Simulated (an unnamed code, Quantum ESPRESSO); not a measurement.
**TiC (001), rock salt: biaxial strain and the free axis**

A thin film takes the in-plane lattice of its substrate and is free along the normal. How do the free axis and the stress follow the misfit? The strained cell has c along the film normal; unstrained it is a = 3.0355 Å, b = 3.0355 Å, c = 4.2928 Å, α = 90.00°, β = 90.00°, γ = 90.00°, with 4 atoms.

Calculated with the unnamed code, PBEsol, PAW files of the set soft_1, cutoff 600 eV, Fermi–Dirac smearing 0.05 eV, k-mesh 14×14×10, no spin polarisation, no spin-orbit coupling.

Relaxed positions at 0 %:

```csv
atom,x,y,z
Ti,0.0000,0.0000,0.0000
Ti,0.5000,0.5000,0.5000
C,0.0000,0.0000,0.5000
C,0.5000,0.5000,0.0000
```

| ε∥ (%) | a (Å) | c (Å) | ε⊥ (%) | σ (GPa, tension positive) |
| --- | --- | --- | --- | --- |
| −3 | 2.9444 | 4.3530 | 1.401 | −22.36 |
| −2 | 2.9748 | 4.3322 | 0.916 | −14.05 |
| 0 | 3.0355 | 4.2919 | −0.020 | −0.07 |
| 1 | 3.0658 | 4.2730 | −0.462 | 5.81 |
| 2 | 3.0962 | 4.2551 | −0.878 | 11.06 |
| 3 | 3.1265 | 4.2386 | −1.262 | 15.76 |

**Question.** A film of this kind shows the reflection with d = c/4 at 2θ = 91.220° (Cu Kα1, λ = 1.5406 Å). What are its in-plane strain and stress?

Least squares with y = y0 + y1 ε + y2 ε² (ε in %) gives ε⊥ = −0.023 + (−0.4454) ε + (0.0103) ε² and σ = −0.10 + (6.328) ε + (−0.355) ε² GPa. The linear terms put the ratio of free to applied strain at −0.445 and the biaxial modulus at 633 GPa.

Bragg's law gives c = 4λ/(2 sin θ) = 4.3118 Å, so ε⊥ = 0.443 %. Solving the quadratic for the root near zero gives ε∥ = −1.02 % and σ = −6.93 GPa. The run was made at −1 % and its stress is −6.65 GPa.

For a cubic crystal strained in (001), ε⊥/ε∥ = −R with R = 2C12/C11, the modulus is C11 + C12 − 2C12²/C11 = C11(1 + R/2 − R²/2), so C11 = 563 GPa and C12 = 125 GPa.

The negative ε² term means that the crystal stiffens in compression and softens in tension.

The same fit over all rows at other levels or in other programs gives the strain ratio = −0.445 with PBEsol (Quantum ESPRESSO, GBRV).

Wall times in the study that this comes from, which may hold more runs than are used here (PBEsol, TiC), on shared hosts:

| program | run | atoms | k-mesh | cutoff | hardware | runs | wall time |
| --- | --- | --- | --- | --- | --- | --- | --- |
| unnamed code | cell relaxation | 2 | 17×17×17 | 600 eV | 4 threads of Arm Neoverse N1 | 1 | 8.7 s |
| unnamed code | cell relaxation | 4 | 14×14×10 | 600 eV | 4 threads of Arm Neoverse N1 | 7 | 25 to 38 s each |

[Logs are printed without paths, hosts, clocks, repeated set-up lines and the standing remarks that a program may print on its own settings, such as how far it seeks lower states.]

[This study's Quantum ESPRESSO runs used version 7.5.]
